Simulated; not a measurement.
# An extra electron or hole in a frame of ionic liquid BMIM+ FSI- from 400 K (170 atoms), part 2 of 4

Does an extra electron or hole in a frame of ionic liquid BMIM+ FSI- from 400 K (170 atoms) stay spread out, or do the atoms trap it?

Kohn-Sham DFT, PBE+D3(BJ), PAW (set soft_2), plane waves.

The cell: 40 C, 15 N, 75 H, 10 S, 20 O and 10 F. The network of contacts between molecules at the start is that of the classical potential that made the cell. The Brillouin zone is sampled at Γ only, in a cell whose shortest periodic width is 13 Å. The liquid is relaxed first.

So far. Step 2 (Single point at the start): The r.m.s. force at the start is 1.2 eV/Å. Step 3 (Relaxation): The relaxation converged after 87 steps, 11.8 eV below its start, with a largest force component of 0.056 eV/Å.

## Step 4: Single point at the relaxed geometry

The electronic structure is read at the final geometry, in a run of its own.

Input file input.yaml:

```yaml
crystal:
  lattice:
    - [12.51389, 0.0, 0.0]
    - [0.0, 12.51389, 0.0]
    - [0.0, 0.0, 12.51389]
  atoms:
    - { symbol: C, position: [0.26153, 0.07861, 0.22043] }
    - { symbol: C, position: [0.21126, 0.15485, 0.30151] }
    - { symbol: C, position: [0.15909, 0.25337, 0.25085] }
    - { symbol: C, position: [0.06789, 0.22244, 0.17621] }
    - { symbol: "N", position: [0.02032, 0.31541, 0.12257] }
    - { symbol: C, position: [0.07218, 0.38279, 0.05205] }
    [... 158 atom lines left out ...]
    - { symbol: O, position: [0.34236, 0.35474, 0.06878] }
    - { symbol: F, position: [0.35322, 0.54775, 0.07225] }
    - { symbol: S, position: [0.34353, 0.46003, 0.82734] }
    - { symbol: O, position: [0.38774, 0.43245, 0.7246] }
    - { symbol: O, position: [0.24046, 0.41774, 0.85784] }
    - { symbol: F, position: [0.32442, 0.5872, 0.82121] }
kpoints:
  mp_grid: { grid: [1, 1, 1] }
hamiltonian:
  xc: pbe
  dispersion: d3bj
scf:
  occupations: { method: fixed }
output:
  forces: true
  stress: true
  populations: intrinsic
  dos:
    method: { smearing: { sigma: 0.1 } }
    de: 0.1
    projected: { site_lists: { C: [C], F: [F], H: [H], "N": ["N"], O: [O] } }
  eigenvalues: true
  write_density: true
  write_potential: true
  volumetric_format: npy
  elf: true
```

Run with:

```
dft run input.yaml --threads 4 --pin off --max-ram 8192MiB --backend cpu --events-out ev --progress --plain --runs-dir out
```

Numbers of over 12 decimals in the logs are rounded to 6 here.

The program printed:

```text
[...]
Crystal: 170 atoms, lattice volume = 1959.643 Å³
Basis set: ecut = 420 eV, 38401 PW (Γ), exchange–correlation on 180×180×180 points (8 copies of the dense FFT grid, shifted against one another)
Bands: 450, of which v1, the nominal top of the filled ones, is band 280 counted from 1 (279 counted from 0)
Symmetry: 1 space group operations
[...]
k-points: 1
[...]
SCF iter   1: F=—  HF=-45444.892660 eV  |F-HF|=—  |Δ(HF+E_count)|=         —  Δρ=5.60e-3  dr2=1.14e0  ethr=1.77e-3  ⟨swp⟩=4.0  Hψ=1713  notcnv=0  defer=165
[...]
SCF iter  11: F=-45444.490495 eV  HF=-45444.490495 eV  |F-HF|=5.86e-9  |Δ(HF+E_count)|=  4.95e-10  Δρ=9.43e-7  dr2=1.75e-8  ethr=1.79e-11  ⟨swp⟩=20.0  Hψ=4204  notcnv=0
SCF 1 converged in 11 iterations: F = -45444.490495 eV  dr2 = 1.75e-8
[...]
WARN: The input density's exchange-correlation potential varies sharply where the density is thin. Do not read a vacuum level from v_tot or v_xc, or from such a field of the output density. On a cell that repeats whose density bears no net charge and no dipole along the vacuum's axis use v_es (v_loc + v_h of the components); [...]
SCF converged after 11 iterations
Free energy (F): -45444.490495 eV
[...]
Internal energy: -45444.490495 eV  (E = F + TS)
E sigma→0 (E₀):  -45444.490495 eV
Fermi energy:    -0.601770 eV
[...]
--- Forces (eV/Å), atoms counted from 1 ---
  atom   1  C      0.00124546     0.00139083     0.00090269
  atom   2  C     -0.00769033    -0.00100974    -0.00504385
  atom   3  C      0.00368079    -0.00092604     0.00571778
  atom   4  C     -0.00918960     0.00119794    -0.00238154
  atom   5  N      0.00708461    -0.00543525     0.00213843
  atom   6  C     -0.00087530    -0.00197803     0.00137551
  atom   7  C     -0.00254791    -0.00068009    -0.00369371
  atom   8  N     -0.00020568     0.00225987     0.00268205
  atom   9  C     -0.00349245     0.00138721     0.00336543
  atom  10  C      0.00110813     0.00509344    -0.00657563
  atom  11  H      0.00013415     0.00043478    -0.00057609
  atom  12  H     -0.00036372     0.00096966     0.00002175
  atom  13  H     -0.00138260    -0.00271049     0.00150129
  atom  14  H      0.00258758     0.00110186    -0.00085104
[...]
atom 169  O      0.00410905     0.00265309    -0.00195616
  atom 170  F     -0.00017096    -0.00337143    -0.00121245
  max |Σ_I F_I| component: 9.19e-5 eV/Å
--- Stress (GPa, compression-positive) ---
       -0.341330       0.030631      -0.013770
        0.030631      -0.263405      -0.009965
       -0.013770      -0.009964      -0.352591
  P = ⅓ Tr σ = -0.3191 GPa (-3.191 kbar)
--- Band table (eV) ---
[...]
--- intrinsic populations: 170 sites ---
  site symbol       q [e]
     0      C      4.5070
     1      C      4.3115
     2      C      4.3331
[...]
169      F      7.4855
  spilling = -0.000000 (of n_electrons = 560.000000)
```

Run time: 45 s. Hardware: 4 threads of Arm Neoverse V1, shared host; peak memory 2.8 GiB; 2.9 min of CPU time.

The program notes that the exchange-correlation potential is rough where the density is thin.

Read from the output:

```yaml
free_energy: -45444.4905 eV
free_energy_per_atom: -267.3205 eV/atom
scf_cycles: 11
pressure: -0.3191 GPa
r_m_s_force_component: 0.00599 eV/Å
longest_force: 0.06252 eV/Å
fermi_energy: -0.6018 eV
spacing_of_highest_filled_and_lowest_empty_level: 4.438 eV
```

Intrinsic-atomic-orbital charges by element and coordination:

| element | coordination | atoms | mean charge (e) | spread | least | most |
| --- | --- | --- | --- | --- | --- | --- |
| C | all | 40 | -0.254 | 0.166 | -0.527 | 0.025 |
| C | 3 | 15 | -0.0736 | 0.0655 | -0.134 | 0.025 |
| C | 4 | 25 | -0.361 | 0.102 | -0.527 | -0.216 |
| F | all | 10 | -0.496 | 0.0109 | -0.513 | -0.481 |
| H | all | 75 | 0.194 | 0.0259 | 0.134 | 0.241 |
| N | all | 15 | -0.349 | 0.503 | -1.07 | 0.0174 |
| N | 2 | 5 | -1.06 | 0.0069 | -1.07 | -1.05 |
| N | 3 | 10 | 0.0069 | 0.007 | -0.0042 | 0.0174 |
| O | all | 20 | -0.879 | 0.0071 | -0.893 | -0.861 |
| S | all | 10 | 2.34 | 0.0046 | 2.33 | 2.34 |

Density of states as counts of states in windows of 1 eV (from the Fermi level), total and the larger projections:

| from (eV) | to (eV) | total | C p | O p | H s | F p | N p | C s |
| --- | --- | --- | --- | --- | --- | --- | --- | --- |
| -18 | -17 | 10.7 | 2.7 | 0.0 | 0.3 | 0.0 | 0.1 | 1.6 |
| -17 | -16 | 9.0 | 0.0 | 0.0 | 0.0 | 0.0 | 0.3 | 0.0 |
| -16 | -15 | 0.0 | 0.0 | 0.0 | 0.0 | 0.0 | 0.0 | 0.0 |
| -15 | -14 | 8.0 | 0.8 | 0.0 | 1.2 | 0.0 | 1.5 | 4.2 |
| -14 | -13 | 12.0 | 0.9 | 0.0 | 1.7 | 0.0 | 2.4 | 6.7 |
| -13 | -12 | 10.0 | 0.8 | 0.0 | 1.8 | 0.0 | 2.3 | 4.8 |
| -12 | -11 | 18.2 | 1.1 | 0.3 | 2.3 | 0.8 | 3.5 | 4.8 |
| -11 | -10 | 11.1 | 2.3 | 0.1 | 1.6 | 0.2 | 2.5 | 3.0 |
| -10 | -9 | 17.1 | 4.4 | 0.3 | 2.5 | 1.4 | 3.0 | 3.3 |
| -9 | -8 | 24.9 | 5.4 | 1.0 | 3.7 | 4.4 | 1.5 | 3.8 |
| -8 | -7 | 18.8 | 5.0 | 0.7 | 3.4 | 2.6 | 1.9 | 2.3 |
| -7 | -6 | 29.5 | 5.0 | 7.9 | 1.2 | 2.6 | 4.9 | 0.2 |
| -6 | -5 | 59.5 | 20.8 | 8.3 | 8.8 | 4.8 | 7.8 | 1.4 |
| -5 | -4 | 54.6 | 18.4 | 5.6 | 6.9 | 16.7 | 3.7 | 0.3 |
| -4 | -3 | 53.8 | 17.0 | 11.0 | 7.0 | 12.6 | 3.1 | 0.2 |
| -3 | -2 | 56.0 | 14.1 | 22.8 | 6.3 | 4.5 | 4.9 | 0.2 |
| -2 | -1 | 60.9 | 16.8 | 24.0 | 9.6 | 2.7 | 6.2 | 0.2 |
| -1 | 0 | 34.6 | 10.2 | 12.9 | 0.6 | 1.1 | 8.7 | 0.0 |
| 0 | 1 | 0.9 | 0.0 | 0.4 | 0.0 | 0.0 | 0.4 | 0.0 |
| 1 | 4 | 0.0 | 0.0 | 0.0 | 0.0 | 0.0 | 0.0 | 0.0 |
| 4 | 5 | 10.0 | 5.4 | 0.0 | 0.5 | 0.0 | 3.5 | 0.1 |

With fixed occupations the program's Fermi level is the highest filled level; weight inside the gap is the broadening of levels at its edges.

Between -26 and -18 eV lie 70 more states.

Not all projections were asked for or kept, so they needn't add up to the total.

The levels nearest the highest filled one (over half full), pooled over k-points and spins:

| level less the highest filled one (eV) | occupation |
| --- | --- |
| -0.291 | 2 |
| -0.271 | 2 |
| -0.248 | 2 |
| -0.223 | 2 |
| -0.163 | 2 |
| 0 | 2 |
| 4.44 | 0 |
| 4.58 | 0 |
| 4.63 | 0 |
| 4.72 | 0 |
| 4.77 | 0 |
| 5.19 | 0 |

Electrostatic potential energy in the ab plane at fractional z = 0.061, with atoms of C and N and H and O and F within 0.2 Å of it. With pseudopotentials it is smooth inside the atoms' cores, unlike the true potential.

Ten even steps from '0' (-44 eV) to '9' (6 eV), each cell a mean:
```
99999999999999999999999999986643579
99999999999999999878999999720156789
99999999999999998648999999831289999
99999999999999962148999999998999999
99999999999999850037789999999999999
99999999999999986662037999999999999
99999999999999999961027999999999977
99999999999999999962579999999999999
99999999999999999963899999999999999
99999999999756999999999999997799999
99999999998201699999999999875589999
78999999999522568899999999610168888
36899999999862013336999999720142254
45458999999851002225999999987730035
72004789997311336789999999999975477
74236789996102789999999999999998888
87889999999668999999999999999999998
99999999999999998899999999999999999
99999999999999995168999999999999999
99999999999999997434788899999999999
99999999999999998300577899999997799
99999999999999983344787899999961049
99999999999999984589998789999961149
99999999999999999999999999999864589
```
Columns run along a (12.5 Å; values clipped at the 3rd and 97th percentile), rows up along b (12.5 Å). Atoms in or near the plane, at fractional coordinates: C at (0.07, 0.38), N at (0.91, 0.44), C at (0.81, 0.50), C at (0.48, 0.82), C at (0.57, 0.74), H at (0.54, 0.66), H at (0.47, 0.08), H at (0.49, 0.22), O at (0.91, 0.08), O at (0.81, 0.91), O at (0.34, 0.35), F at (0.35, 0.55).

ELF in the ab plane at fractional z = 0.061, with atoms of C and N and H and O and F within 0.2 Å of it. It is the smooth field of the valence electrons, not physical close to the nuclei.

Ten even steps from '0' (0.00 × 1e-1) to '9' (9.96 × 1e-1), each cell a mean:
```
34310000000000000222000002576655532
77620000000220015999500015875675446
76410000004542136999610004787763136
21000000002332465576200000477740001
10000000000112574377532100012100111
52000000000011244686355300000003577
75100000000011001465245201100015788
74100000000000001699852101000003677
21000000001222101799961000014410133
00000000025777610145520000279982000
33210000147867720010000001379982002
66531000026767633566410013532553345
67763210001245447778740036863586686
68767761013465237778740027764674475
35238993047767645677630003311267631
57558982058757631122100000000156522
77532320037887510000000000000145445
54200000001343115773002675100012234
00133000000000079997215999500000000
01698200110000168986656898400123210
00475000000000157635875553101478774
30010000000000599986766875002687687
20000000000000599983248996001476676
00000000000000145420016751012256752
```
Columns run along a (12.5 Å), rows up along b (12.5 Å). Atoms in or near the plane, at fractional coordinates: C at (0.07, 0.38), N at (0.91, 0.44), C at (0.81, 0.50), C at (0.48, 0.82), C at (0.57, 0.74), H at (0.54, 0.66), H at (0.47, 0.08), H at (0.49, 0.22), O at (0.91, 0.08), O at (0.81, 0.91), O at (0.34, 0.35), F at (0.35, 0.55).

Between filled and empty levels lie 4.44 eV (at Γ alone); a semilocal functional tends to put such gaps too low. In a disordered cell it changes from sample to sample and from frame to frame. Mean intrinsic-atomic-orbital charges: C -0.25, F -0.50, H +0.19, N -0.35, O -0.88, S +2.34 e. The largest share in the top eV of filled states is O p (38 % of the projected weight), and in the lowest eV of empty states C p (61 % of the projected weight).

## Step 5: An extra electron, atoms held

The electron count changes by one with the atoms held: a vertical process, on a uniform background, with spin and a narrow Fermi–Dirac smearing. Its energy against the neutral cell hangs on the program's zero of potential.

Input file input.yaml:

```yaml
crystal:
  lattice:
    - [12.51389, 0.0, 0.0]
    - [0.0, 12.51389, 0.0]
    - [0.0, 0.0, 12.51389]
  atoms:
    [... the 170 atom lines of step 4 ...]
total_charge: -1
kpoints:
  mp_grid: { grid: [1, 1, 1] }
hamiltonian:
  xc: pbe
  dispersion: d3bj
scf:
  occupations: { method: fermi_dirac, width: 0.01 }
  lower_state_search: "off"
output:
  forces: true
  stress: true
  populations: intrinsic
  dos:
    method: { smearing: { sigma: 0.15 } }
    de: 0.1
    projected: { site_lists: { C: [C], F: [F], H: [H], "N": ["N"], O: [O] } }
  eigenvalues: true
  write_density: true
  write_potential: true
  volumetric_format: npy
magnetization:
  spin_polarized: true
  initial_magnetization: 1
```

The program printed:

```text
[...]
Crystal: 170 atoms, lattice volume = 1959.643 Å³
Basis set: ecut = 420 eV, 38401 PW (Γ), exchange–correlation on 180×180×180 points (8 copies of the dense FFT grid, shifted against one another)
Bands: 451, of which v1, the nominal top of the filled ones, is band 281 counted from 1 (280 counted from 0)
Symmetry: 1 space group operations
[...]
k-points: 1
[...]
Starting moments: Σ|m| = 1 μB on 170 of 170 sites
[...]
SCF iter   1: F=—  HF=-45533.083346 eV  |F-HF|=—  |Δ(HF+E_count)|=         —  Δρ=6.14e-2 (↑6.14e-2 ↓6.14e-2)  dr2=2.95e2  dr2_m=1.32e-1  M=1.000 μB ∫|m|=1.038 μB  β_m=1.00  ethr=3.10e-3  ⟨swp⟩=5.0  Hψ=3742  notcnv=0  defer=274
[...]
spin=Collinear: Resta preconditioning applied to the charge; magnetization (m = ρ↑ − ρ↓) channel mixes plain (no charge-response kernel on spin).
SCF iter   2: F=—  HF=-45468.480629 eV  |F-HF|=—  |Δ(HF+E_count)|=         —  Δρ=3.50e-2 (↑3.50e-2 ↓3.42e-2)  dr2=8.98e1  dr2_m=2.89e-1  M=0.943 μB ∫|m|=1.139 μB  β_m=0.30  ethr=3.10e-3  ⟨swp⟩=2.5  Hψ=1614  notcnv=0  defer=327
[...]
SCF iter  16: F=—  HF=-45440.604416 eV  |F-HF|=—  |Δ(HF+E_count)|=   2.81e-1  Δρ=3.72e-3 (↑3.72e-3 ↓1.34e-3)  dr2=1.42e0  dr2_m=3.51e-2  M=0.999 μB ∫|m|=1.138 μB  β_m=0.30  ethr=3.72e-4  ⟨swp⟩=6.5  Hψ=2558  notcnv=0  defer=330
[...]
spin-set hold released at iteration 16 (site moments' squared step at or under half its running peak, from the soft ceiling on): the magnetisation degrees of freedom join the quasi-Newton model from the next iteration; the mixer history was flushed
SCF iter  17: F=—  HF=-45440.532799 eV  |F-HF|=—  |Δ(HF+E_count)|=   7.16e-2  Δρ=4.64e-3 (↑4.64e-3 ↓8.63e-4)  dr2=1.11e0  dr2_m=1.01e-1  M=0.998 μB ∫|m|=1.161 μB  β_m=0.25  ethr=2.54e-4  ⟨swp⟩=4.0  Hψ=1531  notcnv=0  defer=331
SCF iter  18: F=—  HF=-45440.466129 eV  |F-HF|=—  |Δ(HF+E_count)|=   6.67e-2  Δρ=4.02e-3 (↑4.02e-3 ↓7.70e-4)  dr2=7.62e-1  dr2_m=9.02e-2  M=0.992 μB ∫|m|=1.149 μB  β_m=0.22  ethr=1.99e-4  ⟨swp⟩=4.5  Hψ=844  notcnv=0  defer=326
[...]
SCF iter  36: F=-45440.459246 eV  HF=-45440.459246 eV  |F-HF|=1.54e-8  |Δ(HF+E_count)|=   2.39e-9  Δρ=5.96e-7 (↑5.96e-7 ↓1.44e-7)  dr2=1.94e-8  dr2_m=1.82e-9  M=1.000 μB ∫|m|=1.116 μB  β_m=0.32  ethr=4.14e-12  ⟨swp⟩=6.0  Hψ=3934  notcnv=0
SCF iter  37: F=-45440.459246 eV  HF=-45440.459246 eV  |F-HF|=8.44e-10  |Δ(HF+E_count)|=    0.00e0  Δρ=1.65e-7 (↑1.65e-7 ↓7.44e-8)  dr2=1.35e-9  dr2_m=1.73e-10  M=1.000 μB ∫|m|=1.116 μB  ethr=3.46e-12  ⟨swp⟩=5.0  Hψ=3557  notcnv=0
SCF 1 converged in 37 iterations: F = -45440.459246 eV  dr2 = 1.35e-9
[...]
SCF converged after 37 iterations
Magnetization: 1.0000 μB (281.0000 up, 280.0000 down)
Absolute magnetization: 1.1171 μB (∫|ρ↑−ρ↓|, with the PAW one-centre terms)
[...]
Per-site moments (μB) at R_I (Å): [(5.340855375485813e-5, 0.451701), (3.674974623359446e-5, 0.453600), (0.000437943, 0.453195), (-0.000311823, 0.451970), (0.013724, 0.552515), [...]
Free energy (F): -45440.459246 eV
[...]
Internal energy: -45440.453929 eV  (E = F + TS)
E sigma→0 (E₀):  -45440.456587 eV
Entropy (-TS):   -0.005317 eV (-0.031 meV/atom)
Fermi energy:    4.173551 eV
[...]
Σ components = -45440.459246   (vs F -45440.459246, Δ=0.00e0)
--- Forces (eV/Å), atoms counted from 1 ---
  atom   1  C      0.00237164    -0.00249151     0.00184609
  atom   2  C     -0.00050313     0.01843826     0.00955462
  atom   3  C     -0.00701555    -0.03083856     0.01138845
  atom   4  C     -0.04745463     0.11959421    -0.07376721
[...]
atom 170  F     -0.01452746     0.09323202    -0.00210691
  max |Σ_I F_I| component: 1.35e-5 eV/Å
--- Stress (GPa, compression-positive) ---
       -0.244456      -0.021365      -0.060082
       -0.021365      -0.018983      -0.028928
       -0.060082      -0.028928      -0.116964
  P = ⅓ Tr σ = -0.1268 GPa (-1.268 kbar)
--- Band table (eV) ---
[...]
--- intrinsic populations: 170 sites ---
  site symbol       q [e]    m [muB]
     0      C      4.5093     0.0003
     1      C      4.3140     0.0002
     2      C      4.3355     0.0014
[...]
169      F      7.4887     0.0004
  spilling = 0.000000 (of n_electrons = 561.000000)
```

The job ended after 3.3 min (4 threads; peak memory 4.8 GiB; 13 min of CPU time).

An extra electron, atoms held: the energy stands 4.03 eV above that of the reference, with a moment of 1.00 μB.

The levels nearest the highest filled one (over half full), pooled over k-points and spins:

| level less the highest filled one (eV) | occupation |
| --- | --- |
| -4.77 | 1 |
| -4.75 | 1 |
| -4.63 | 1 |
| 0 | 0.929 |
| 0.0522 | 0.066 |
| 0.0783 | 0.005 |
| 0.153 | 0 |
| 0.170 | 0 |

Spin density in the ab plane at fractional z = 0.061, with atoms of C and N and H and O and F within 0.2 Å of it.

Ten even steps from '0' (-0.18 × 1e-2 e/Å³) to '9' (4.00 × 1e-2 e/Å³), each cell a mean:
```
00000000000000000000000000000000000
00000000000000000000000000000000000
00000000000000000000000000000000000
00000000000000000000000000000000000
00000000000000000000000000000000000
00000000000000000000010000000000000
00000000000000000000000000000000000
00000000000000000000000000000000000
00000000000000000000000000000000000
00000000000000000000000000000000000
00000000000000000000000000000000000
00000000000000000000000000000000000
01000000000000000000000000000001110
00000000000000000000000000000049400
00000000000000000000000000000012100
00000000000000000000000000000011100
11000000000000000000000000000112100
11000000000000000000000000000011000
00000000000000000000000000000000000
00000000000000000000000000000000000
00000000000000000000000000000000000
00000000000000000000000000000000000
00000000000000000000000000000000000
00000000000000000000000000000000000
```
Columns run along a (12.5 Å), rows up along b (12.5 Å). Atoms in or near the plane, at fractional coordinates: C at (0.07, 0.38), N at (0.91, 0.44), C at (0.81, 0.50), C at (0.48, 0.82), C at (0.57, 0.74), H at (0.54, 0.66), H at (0.47, 0.08), H at (0.49, 0.22), O at (0.91, 0.08), O at (0.81, 0.91), O at (0.34, 0.35), F at (0.35, 0.55).

(Continued in part 3 of 4.)

[Logs are printed without paths, hosts, clocks, repeated set-up lines and the standing remarks that a program may print on its own settings, such as how far it seeks lower states.]

[Hosts, paths, dates, database ids (printed as entryN), source tags and the programs' standing remarks are cut or masked in the printed files.]
